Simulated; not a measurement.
**Simulated STM of Ta(110)-(2x2)-Te, hollow site**

What would an STM show on Ta(110)-(2x2)-Te, hollow site at several biases?

Method: plane-wave DFT, LDA, built-in PAW, in the first sound run; inputs show where later runs differ.

This is a report of a sequence of runs, with most program output left out.

### Step 1. Set-up

The cell holds 17 atoms: 16 Ta and 1 Te. Cell: a = 5.733 Å, b = 5.733 Å, c = 26.729 Å, α = 90.0°, β = 90.0°, γ = 70.5°. Vacuum lies along c.

### Step 2. Relaxing the slab

The structure is relaxed first, because levels and dipoles at a surface follow the positions of the outer atoms.

input.yaml

```yaml
crystal:
  lattice:
    - [5.7330881731, 0.0, 0.0]
    - [1.911029391, 5.4052073657, 0.0]
    - [0.0, 0.0, 26.7294857125]
  atoms:
    - { symbol: Ta, position: [0.0, 0.0, 0.3180008808] }
    - { symbol: Ta, position: [0.0, 0.5, 0.3180008808] }
    - { symbol: Ta, position: [0.5, 0.0, 0.3180008808] }
    - { symbol: Ta, position: [0.5, 0.5, 0.3180008808] }
    - { symbol: Ta, position: [0.25, 0.25, 0.4055642358] }
    - { symbol: Ta, position: [0.25, 0.75, 0.4055642358] }
    - { symbol: Ta, position: [0.75, 0.25, 0.4055642358] }
    - { symbol: Ta, position: [0.75, 0.75, 0.4055642358] }
    - { symbol: Ta, position: [0.0, 0.0, 0.4931275908] }
    - { symbol: Ta, position: [0.0, 0.5, 0.4931275908] }
    - { symbol: Ta, position: [0.5, 0.0, 0.4931275908] }
    - { symbol: Ta, position: [0.5, 0.5, 0.4931275908] }
    - { symbol: Ta, position: [0.25, 0.25, 0.5806909457] }
    - { symbol: Ta, position: [0.25, 0.75, 0.5806909457] }
    - { symbol: Ta, position: [0.75, 0.25, 0.5806909457] }
    - { symbol: Ta, position: [0.75, 0.75, 0.5806909457] }
    - { symbol: Te, position: [0.42, 0.42, 0.6819991192] }
kpoints:
  mp_grid: { grid: [5, 5, 1] }
hamiltonian:
  xc: lda
scf:
  occupations: { method: fermi_dirac, width: 0.1 }
  convergence: { dr2_threshold: 1.0e-08 }
efield:
  axis: 3
  dipole_correction: true
  ramp_position: 0.97
  ramp_width: 0.06
relax:
  f_tol: 0.015
  max_steps: 90
  constraints: [{ sites: [0, 1, 2, 3, 4, 5, 6, 7] }]
output:
  write_potential: true
  write_density: true
  volumetric_format: npy
```

On the command line:

```console
$ dft run input.yaml --threads 4 --pin off --max-ram 12288MiB --backend cpu --events-out ev --progress --plain --runs-dir out
```

It took 5.5 min on 4 threads of Arm Neoverse V1, shared host; peak memory 2.4 GiB.

Relaxation path:

```csv
step,energy less that of the first step (eV),largest force component (eV/Å)
1,0.0000,3.2111
2,-0.6608,2.7133
3,-1.1458,1.6606
4,-1.4735,0.7150
5,-1.7186,0.4504
6,-1.8322,0.2950
7,-1.8840,0.0714
8,-1.8915,0.0183
9,-1.8910,0.0491
10,-1.8918,0.0028
```

Relaxation step 9 was tried and not accepted.

The run keeps the 2 symmetry operations that it works with, so distortions that break them were not tested.

The atoms that moved most (Å):

```csv
atom,dx,dy,dz,length
Te17,0.606,0.428,-0.890,1.159
Ta15,0.085,-0.124,-0.240,0.283
Ta14,-0.088,0.121,-0.240,0.283
Ta16,-0.035,-0.025,-0.240,0.244
Ta13,0.029,0.021,-0.240,0.243
Ta9,-0.001,-0.001,-0.144,0.144
Ta10,-0.001,-0.001,-0.077,0.077
Ta11,-0.001,-0.001,-0.077,0.077
```

Numbers from this step:

```
energy at zero smearing        : -161740.8590 eV
work function, upper face      : 4.883 eV
work function, lower face      : 5.059 eV
dipole along the normal        : 0.03021 e·Å
step between the vacuum levels : -0.1764 eV
```

The relaxation took 10 steps and lowered the energy by 1.9 eV; the largest force on the free atoms ends at 0.0028 eV/Å.

The work function of the upper face is 4.88 eV.

### Step 3. Band densities for the images

This step: plane-wave DFT, LDA, built-in PAW; Tersoff-Hamann images.

In the Tersoff-Hamann model the current follows the density of the states between the Fermi level and the bias, at the tip's place. That density is a faint tail, so the mesh is dense, empty bands are added and converged tightly, and narrow windows give the spectrum.

input.yaml

```yaml
crystal:
  lattice:
    - [5.7330881731, 0.0, 0.0]
    - [1.911029391, 5.4052073657, 0.0]
    - [0.0, 0.0, 26.7294857125]
  atoms:
    - { symbol: Ta, position: [0.0, 0.0, 0.3180008808] }
    - { symbol: Ta, position: [0.0, 0.5, 0.3180008808] }
    - { symbol: Ta, position: [0.5, 0.0, 0.3180008808] }
    - { symbol: Ta, position: [0.5, 0.5, 0.3180008808] }
    - { symbol: Ta, position: [0.25, 0.25, 0.4055642358] }
    - { symbol: Ta, position: [0.25, 0.75, 0.4055642358] }
    - { symbol: Ta, position: [0.75, 0.25, 0.4055642358] }
    - { symbol: Ta, position: [0.75, 0.75, 0.4055642358] }
    - { symbol: Ta, position: [-0.0001461006, -0.0001461006, 0.4877307019] }
    - { symbol: Ta, position: [-0.0001929711, 0.4998651212, 0.4902642003] }
    - { symbol: Ta, position: [0.4998651212, -0.0001929711, 0.4902642003] }
    - { symbol: Ta, position: [0.4998323801, 0.4998323801, 0.4910266476] }
    - { symbol: Ta, position: [0.2538583851, 0.2538583851, 0.5717003553] }
    - { symbol: Ta, position: [0.227087048, 0.7724297746, 0.571721991] }
    - { symbol: Ta, position: [0.7724297746, 0.227087048, 0.571721991] }
    - { symbol: Ta, position: [0.7453984119, 0.7453984119, 0.5716985152] }
    - { symbol: Te, position: [0.4992626057, 0.4992626057, 0.6487017534] }
kpoints:
  mp_grid: { grid: [12, 12, 1] }
hamiltonian:
  xc: lda
scf:
  occupations: { method: fermi_dirac, width: 0.05 }
  convergence: { dr2_threshold: 1.0e-09 }
  n_extra_bands: 33
efield:
  axis: 3
  dipole_correction: true
  ramp_position: 0.97
  ramp_width: 0.06
output:
  band_densities:
    - { e_range: [-0.05, 0] }
    - { e_range: [-0.4, 0] }
    - { e_range: [-1.2, 0] }
    - { e_range: [0, 0.05] }
    - { e_range: [0, 0.4] }
    - { e_range: [0, 1.2] }
    - { e_range: [-2.0, -1.8] }
    - { e_range: [-1.8, -1.6] }
    - { e_range: [-1.6, -1.4] }
    - { e_range: [-1.4, -1.2] }
    - { e_range: [-1.2, -1.0] }
    - { e_range: [-1.0, -0.8] }
    - { e_range: [-0.8, -0.6] }
    - { e_range: [-0.6, -0.4] }
    - { e_range: [-0.4, -0.2] }
    - { e_range: [-0.2, 0.0] }
    - { e_range: [0.0, 0.2] }
    - { e_range: [0.2, 0.4] }
    - { e_range: [0.4, 0.6] }
    - { e_range: [0.6, 0.8] }
    - { e_range: [0.8, 1.0] }
    - { e_range: [1.0, 1.2] }
    - { e_range: [1.2, 1.4] }
    - { e_range: [1.4, 1.6] }
    - { e_range: [1.6, 1.8] }
    - { e_range: [1.8, 2.0] }
  band_residual_tolerance: 0.0001
  dos: { projected: true, e_range: [-5, 4] }
  write_potential: true
  write_density: true
  volumetric_format: npy
```

It took 4.7 min on 4 threads; peak memory 6.3 GiB; 19 min of CPU time.

This step gave:

| Item | Value |
| --- | --- |
| energy at zero smearing | -161740.9076 eV |
| work function, upper face | 4.897 eV |
| work function, lower face | 5.082 eV |
| dipole along the normal | 0.03163 e·Å |
| decay constant at -0.05 V | 1.275 Å⁻¹ |
| decay constant at -0.4 V | 1.288 Å⁻¹ |
| decay constant at -1.2 V | 1.309 Å⁻¹ |
| decay constant at +0.05 V | 1.287 Å⁻¹ |
| decay constant at +0.4 V | 1.261 Å⁻¹ |
| decay constant at +1.2 V | 1.216 Å⁻¹ |
| step between the vacuum levels | -0.1847 eV |

Tip height over the top atom over a1 and a2. Constant current at the density 3.744e-06 e/Å^3, sample bias +0.05 V.

Ten even steps from '0' (2.06 Å) to '9' (2.96 Å):
```
00001111100000000000
00112233221000000000
00123444433210000000
01234556554321000000
01245667776543100000
01345678887654310000
01346788998876431000
01246789999887542100
00235789999988653200
00134678999998764310
00024578999999875320
00012467899999875421
00001346788998876431
00001234677888765431
00000123456777665421
00000011244566554321
00000000123344443210
00000000001223322110
00000000000011111000
00000000000000000000
```
Columns: a1 from 0 to 0.95; rows upwards: a2 from 0 to 0.95.

Tip height over the top atom over a1 and a2. Constant current at the density 8.057e-08 e/Å^3, sample bias +0.05 V.

Ten even steps from '0' (3.69 Å) to '9' (4.33 Å):
```
00011222221111000000
00122333332211000000
01233444444322100000
11234556655443210000
12345667776654321000
12345678887765432100
12346788898876543211
12346788999987654211
12345789999998764321
11245678999998765421
11234678999999875432
11124567899998876432
11123456788988876432
10112345677888765432
10001234566777665432
10000123445566554321
00000012234444443321
00000011122333332210
00000001111222221100
00001111111111111000
```
Columns: a1 from 0 to 0.95; rows upwards: a2 from 0 to 0.95.

Tip height over the top atom over a1 and a2. Constant current at the density 4.887e-05 e/Å^3, sample bias -0.4 V.

Ten even steps from '_' (1.80 Å) to '@' (3.09 Å):
```
________________________________________
________......::::......________________
______....::----------::....____________
____....::====++++++++==--::..__________
____..::==++****####****++==::..________
____..--==**####%%%%%%##**++==::..______
____::--++**##%%%%%%%%%%####++==::..____
____::==++##%%%%@@@@@@@@%%##**++--..____
____::--++##%%@@@@@@@@@@@@%%##**==::..__
____..--++**%%%%@@@@@@@@@@%%%%**++--..__
____..::==**##%%@@@@@@@@@@%%%%##++--..__
______..--++**##%%@@@@@@@@%%%%##++--::__
______..::==++####%%%%@@%%%%##**++--::__
________..--==++**##%%%%%%####**==--..__
__________..--==++****####****++==::..__
____________..::--==++++++++====::....__
______________....::----==----::....____
__________________....::::::......______
________________________________________
________________________________________
```
Columns: a1 from 0 to 0.95; rows upwards: a2 from 0 to 0.95.

Tip height over the top atom over a1 and a2. Constant current at the density 3.359e-06 e/Å^3, sample bias -1.2 V.

Ten even steps from '0' (3.41 Å) to '9' (4.42 Å):
```
00011223333221110000
00122344444332110000
01233455555443210000
11344566666654321000
12345677777765432111
12456778888876543211
23456788999887654321
23456789999988765432
23456789999998876432
23456789999999876543
22346788999999876543
22345678999999876543
21234567889998876543
11123456788888776542
11112345677777765432
10001234566666654321
00000123445555544321
00000112334444433210
00000111223333221100
00001112222222111000
```
Columns: a1 from 0 to 0.95; rows upwards: a2 from 0 to 0.95.

Density over a1 and a2. Constant height 4 Å over the top atom, sample bias +0.05 V.

Ten even steps from '_' (0.38 × 1e-7 e/Å³) to '@' (2.01 × 1e-7 e/Å³):
```
____________......______________________
________................________________
______....::::::::::::....______________
____....::------------::....____________
____..::----==++++====--::::..__________
__....::--==++******++++==--::..________
__....::--++**########**++==--::..______
__....::--++**##%%@@%%%%**++==::....____
____..::--++**##@@@@@@@@%%**++--::....__
____..::--==**##%%@@@@@@%%##++==--::..__
____....::--++**%%@@@@@@@@##**==--::..__
______..::--==++##%%%%@@%%##**++--::....
________..::--==++**########**++--::....
________....::--==++********++==--::....
__________....::----==++++++==----::..__
____________....::::------------::....__
________________....::::::::::::....____
__________________................______
________________________......__________
________________________________________
```
Columns: a1 from 0 to 0.95; rows upwards: a2 from 0 to 0.95.

Table of local density of states 4 A over the top atom by energy, zero at the Fermi level; values in e/(Å³ eV):

```csv
energy (eV),mean over the cell,over Te (atom 17)
-1.90,9.0e-6,2.6e-5
-1.70,3.4e-6,1.1e-5
-1.50,3.1e-6,9.6e-6
-1.30,2.0e-6,5.9e-6
-1.10,1.6e-6,4.3e-6
-0.90,3.7e-6,1.0e-5
-0.70,2.4e-6,6.2e-6
-0.50,4.0e-6,1.1e-5
-0.30,2.7e-6,7.8e-6
-0.10,2.4e-6,6.8e-6
-0.03,1.4e-6,3.6e-6
0.03,1.6e-6,3.4e-6
0.10,1.5e-6,3.5e-6
0.30,1.8e-6,4.1e-6
0.50,2.3e-6,3.7e-6
0.70,1.9e-6,3.5e-6
0.90,3.6e-6,7.5e-6
1.10,3.7e-6,9.0e-6
1.30,4.8e-6,1.1e-5
1.50,6.5e-6,1.6e-5
1.70,9.7e-6,2.4e-5
1.90,9.8e-6,2.3e-5
```

States from 0 to 1.2 eV. The planar mean of the window's density by height over the top atom:

```csv
height over the top atom (Å),planar mean of the window's density (e/Å³)
1.50,0.00116
1.75,6.7e-4
2.00,3.7e-4
2.25,2.1e-4
2.50,1.1e-4
2.75,6.2e-5
3.00,3.4e-5
3.25,1.8e-5
3.50,1.0e-5
3.75,5.4e-6
4.00,3.0e-6
4.25,1.6e-6
4.50,8.8e-7
4.75,4.8e-7
5.00,2.6e-7
5.25,1.4e-7
5.50,8.0e-8
5.75,4.4e-8
6.00,2.4e-8
6.25,1.4e-8
6.50,7.5e-9
6.75,4.2e-9
7.00,2.3e-9
7.25,1.3e-9
```

Projected DOS per atom over height of the atomic layer and energy from the Fermi level. Layers: Ta4 Ta4 Ta4 Ta4 Te from below.

Values in states/eV, 22 rows by 5 columns, each cell a mean:
```
1.28 1.10 0.87 1.05 0.43
1.04 0.99 0.91 1.16 0.29
1.13 0.82 0.78 1.14 0.31
1.05 0.70 0.68 1.14 0.28
0.92 0.48 0.41 0.72 0.19
0.91 0.45 0.40 0.72 0.20
0.71 0.46 0.40 0.74 0.20
0.91 0.48 0.48 0.67 0.16
1.22 0.77 0.69 0.97 0.21
1.71 1.13 1.05 1.64 0.32
2.17 1.28 1.26 1.39 0.50
1.69 1.31 1.29 1.41 0.53
1.67 1.84 1.61 1.33 0.53
0.93 1.10 1.26 1.05 0.91
0.52 0.45 0.66 0.77 1.49
0.60 0.65 0.61 0.93 1.55
0.97 1.07 0.99 0.67 0.86
0.73 1.01 0.94 0.76 1.27
0.58 0.80 0.81 0.78 1.45
0.39 0.64 0.76 0.63 0.84
0.31 0.46 0.51 0.51 0.58
0.23 0.24 0.25 0.28 0.26
```
Columns: height of the atomic layer (Å) from 8.5 to 17.3 (not evenly spaced); rows upwards: energy from the Fermi level (eV) from -4.97 to 3.57.

Band density in the ca plane at fractional y = 0.499, with atoms of Ta and Te within 0.2 Å of it.

Values in units of 1e-3 Å⁻³, 8 rows by 16 columns, each cell a mean:
```
6.4 2.4 1.9 2.7 4.6 5.2 2.0 4.2 2.3 0.3 0.0 0.0 0.0 0.0 0.0 0.0
4.4 1.5 3.4 2.7 2.6 2.4 1.8 3.8 1.8 0.5 0.1 0.0 0.0 0.0 0.0 0.0
5.6 1.4 2.4 2.2 2.9 3.3 2.2 1.9 1.4 1.2 0.3 0.0 0.0 0.0 0.0 0.0
5.4 1.5 1.0 2.4 5.1 4.8 2.5 0.8 0.7 0.8 0.4 0.0 0.0 0.0 0.0 0.0
6.5 1.6 1.2 2.2 4.6 4.6 2.4 1.0 0.9 0.9 0.5 0.0 0.0 0.0 0.0 0.0
4.5 1.3 3.0 2.4 2.5 2.8 2.0 2.4 1.4 1.0 0.3 0.0 0.0 0.0 0.0 0.0
5.5 1.7 3.1 2.7 3.1 3.0 1.7 4.1 2.0 0.4 0.1 0.0 0.0 0.0 0.0 0.0
5.5 2.6 1.7 2.8 4.9 5.7 2.3 4.2 2.3 0.3 0.0 0.0 0.0 0.0 0.0 0.0
```
Columns run along c (16.0 Å, from fractional 0.31 to 0.91 of the cell), rows up along a (5.7 Å). Atoms in or near the plane, at fractional coordinates: Ta at (0.32, 0.00), Ta at (0.32, 0.50), Ta at (0.49, 0.00), Ta at (0.49, 0.50), Te at (0.65, 0.50).

Band density in the ca plane at fractional y = 0.499, with atoms of Ta and Te within 0.2 Å of it.

Values in units of 1e-2 Å⁻³, 8 rows by 16 columns, each cell a mean:
```
8.0 4.0 2.1 2.9 4.7 5.1 1.9 2.4 1.4 0.2 0.0 0.0 0.0 0.0 0.0 0.0
5.3 2.0 2.8 2.7 3.0 2.7 1.9 3.1 1.2 0.3 0.1 0.0 0.0 0.0 0.0 0.0
6.6 2.2 2.3 2.4 3.1 3.1 1.9 1.9 1.0 0.9 0.4 0.0 0.0 0.0 0.0 0.0
7.6 5.0 1.6 2.3 4.2 4.6 2.0 0.9 0.6 0.7 0.8 0.1 0.0 0.0 0.0 0.0
8.2 4.1 1.7 2.2 4.1 4.5 2.0 1.0 0.7 0.9 0.7 0.1 0.0 0.0 0.0 0.0
5.3 1.9 2.6 2.5 2.8 2.6 1.9 2.4 1.1 0.8 0.3 0.0 0.0 0.0 0.0 0.0
6.5 2.3 2.6 2.7 3.5 3.3 1.9 3.0 1.3 0.3 0.1 0.0 0.0 0.0 0.0 0.0
7.3 4.8 2.0 3.0 4.8 5.4 1.9 2.2 1.4 0.2 0.0 0.0 0.0 0.0 0.0 0.0
```
Columns run along c (16.0 Å, from fractional 0.31 to 0.91 of the cell), rows up along a (5.7 Å). Atoms in or near the plane, at fractional coordinates: Ta at (0.32, 0.00), Ta at (0.32, 0.50), Ta at (0.49, 0.00), Ta at (0.49, 0.50), Te at (0.65, 0.50).

Band density in the ca plane at fractional y = 0.499, with atoms of Ta and Te within 0.2 Å of it.

Ten steps, logarithmic in the rise over the least value, from '0' (0.00 Å⁻³) to '9' (0.27 Å⁻³), each cell a mean:
```
99998766677888987666666542100000000000000000
99987777777789876666766542110000000000000000
88876677777778776667776543221000000000000000
88766677777777766667765544432100000000000000
99876677777778776667655555554210000000000000
99987766777788887666555555555321000000000000
99998766677888887666544444455421000000000000
98998766677888887765544444455421000000000000
99987766677789987666544544565421000000000000
99877677777788876666655555554320000000000000
88766677777777766667765555443210000000000000
88766677777777766667765543321100000000000000
99877777777788876667776543211000000000000000
99988766777789987666666542110000000000000000
98998766677888897766666542100000000000000000
```
Columns run along c (16.0 Å, from fractional 0.31 to 0.91 of the cell), rows up along a (5.7 Å). Atoms in or near the plane, at fractional coordinates: Ta at (0.32, 0.00), Ta at (0.32, 0.50), Ta at (0.49, 0.00), Ta at (0.49, 0.50), Te at (0.65, 0.50).

By hand: a state at energy E under a flat barrier decays with κ = 0.512 √(barrier in eV) Å⁻¹. For the window at +0.05 V the mean barrier is 4.90 − (+0.03) = 4.87 eV, so κ = 1.13 Å⁻¹ for states at the zone centre; the fit gives 1.29 Å⁻¹. It is larger, as for states with momentum along the surface, which decay faster.

Over the biases and setpoints the corrugation runs from 0.64 to 1.4 Å.

### Step 4. Another functional: hamiltonian.xc = "r2scan"

This step: plane-wave DFT, r2SCAN, built-in PAW; Tersoff-Hamann images, but for the change named below.

The geometry is kept and the functional is r2SCAN; other changes against the main runs: but for the change named below files and cutoff 420 → 500.

input.yaml, the sections that differ from step 3:

```yaml
hamiltonian:
  xc: r2scan
output:
  band_densities: [{ e_range: [-0.4, 0] }, { e_range: [0, 0.4] }]
  write_potential: true
  write_density: true
  volumetric_format: npy
# crystal, kpoints, scf, efield: as in step 3
```

Elapsed: 7.6 min, on 4 threads; peak memory 9.1 GiB; 31 min of CPU time.

This step gave:

```
energy at zero smearing        : -166096.8264 eV
work function, upper face      : 4.765 eV
work function, lower face      : 4.986 eV
dipole along the normal        : 0.03789 e·Å
decay constant at -0.4 V       : 1.292 Å⁻¹
decay constant at +0.4 V       : 1.280 Å⁻¹
step between the vacuum levels : -0.2213 eV
```

Tip height over the top atom over a1 and a2. Constant current at the density 4.435e-05 e/Å^3, sample bias -0.4 V.

Ten even steps from '0' (1.75 Å) to '9' (3.11 Å):
```
11110000000000000001111
11100000000000000001111
11001111221100000001111
10011223333321000000111
00012345555543210000000
00113456666665421000000
00124567777776543100000
00124577888887764210000
00134678899998875420000
00134678999999876531000
00124678999999987642000
00024578899999987653100
00013567899999987653100
00002457889999987653200
00001246788899887653200
00000134677888877653100
00000013456777776542100
00000001245566655432100
00000000123444444321100
11110000001223322111001
11110000000011111100011
11110000000000000000111
11110000000000000001111
```
Columns: a1 from 0 to 0.978; rows upwards: a2 from 0 to 0.978.

Tip height over the top atom over a1 and a2. Constant current at the density 2.464e-05 e/Å^3, sample bias +0.4 V.

Ten even steps from '0' (1.98 Å) to '9' (3.01 Å):
```
11111111000000000111111
11111222110000000011111
11122233322100000001111
11223344443321000000111
11233455555432110000011
11234566666654321000001
11234567777766432100000
01235677888887653210000
01235678899988764310000
00134678999998876421000
00124578999999886532000
00013567899999987643100
00012457899999987653200
00001346789999987654210
00000235678899887654310
00000123567788877654321
10000012345677776654321
11000001234556665543221
11100000012344554433211
11110000001123333332211
11111000000011222222111
11111100000000111111111
11111110000000001111111
```
Columns: a1 from 0 to 0.978; rows upwards: a2 from 0 to 0.978.

The work function comes to 4.76 eV, -0.13 eV from the first level.

(Part 1 of 2 ends here.)

[Logs are printed without paths, hosts, clocks, repeated set-up lines and the standing remarks that a program may print on its own settings, such as how far it seeks lower states.]

[Hosts, paths, dates, database ids (printed as entryN), source tags and the programs' standing remarks are cut or masked in the printed files.]
